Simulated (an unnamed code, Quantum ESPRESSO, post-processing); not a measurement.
# Calculated records

## Au(111) with two intrinsic faults two layers apart (four hcp-stacked layers): ballistic transmission

The cell holds 16 atoms: 16 Au. Cell: a = 2.949 Å, b = 2.949 Å, c = 38.521 Å, α = 90.0°, β = 90.0°, γ = 60.0°. It derives from Au. Regions: left lead, 6 atoms (6 Au); channel, 4 atoms (4 Au); right lead, 6 atoms (6 Au). The structure is stacked along c, and the current runs across the ab planes.

```
method                                                     : plane-wave DFT, PBE, JTH PAW pseudopotentials (and 3 further levels or steps)
program                                                    : Quantum ESPRESSO 7.5, the unnamed code and post-processing
settings of one run                                        : cutoff 45 Ry, smearing, Marzari-Vanderbilt smearing, smearing width 0.01 Ry, SCF threshold 1.00e-7 Ry, jth-pbe-2.0 potentials, 9×9×1 k-mesh, mpi ranks 4, pools 4, omp threads 1
notes                                                      : The mean rests on 19 distinct points, the heaviest weighing 0.08, and the mesh was not tested, so even the second digit is unsure. The geometry is as built, not relaxed, and the leads are short. Spin-orbit coupling is left out; depending on the atoms that carry the levels of interest, it can split and shift them by tenths of an eV to an eV or more.
conductance from T at the Fermi level, a cell (G₀ = 2e²/h) : 0.829 G₀
conductance per area                                       : 853 S/μm²
lead channels per spin                                     : 0.85
the same conductance by unnamed                            : 0.838 G₀
```

The junction conducts 0.829 G₀ a cell at the Fermi level (PBE, JTH PAW). At the Fermi level the junction passes 97 % of what the leads offer, nearly all.

Measured cost of this study's runs, whether or not they are used above (PBE, Au, 16 atoms), on shared hosts:

| program | run | k-mesh | cutoff | hardware | wall time |
| --- | --- | --- | --- | --- | --- |
| unnamed code | SCF and transmission | 9×9×1 | 420 eV | 4 threads of Arm Neoverse V2 | 16 s |

Each time is that of one step. Some steps read the files of earlier runs, which need not all be listed here.

[Logs are printed without paths, hosts, clocks, repeated set-up lines and the standing remarks that a program may print on its own settings, such as how far it seeks lower states.]

[Hosts, paths, dates, database ids (printed as entryN), source tags and the programs' standing remarks are cut or masked in the printed files.]

[Maps of the electrostatic potential energy from the unnamed code leave out the sawtooth potential of an applied field or a dipole correction, so their vacuum need not be flat; planar profiles and work functions include it.]
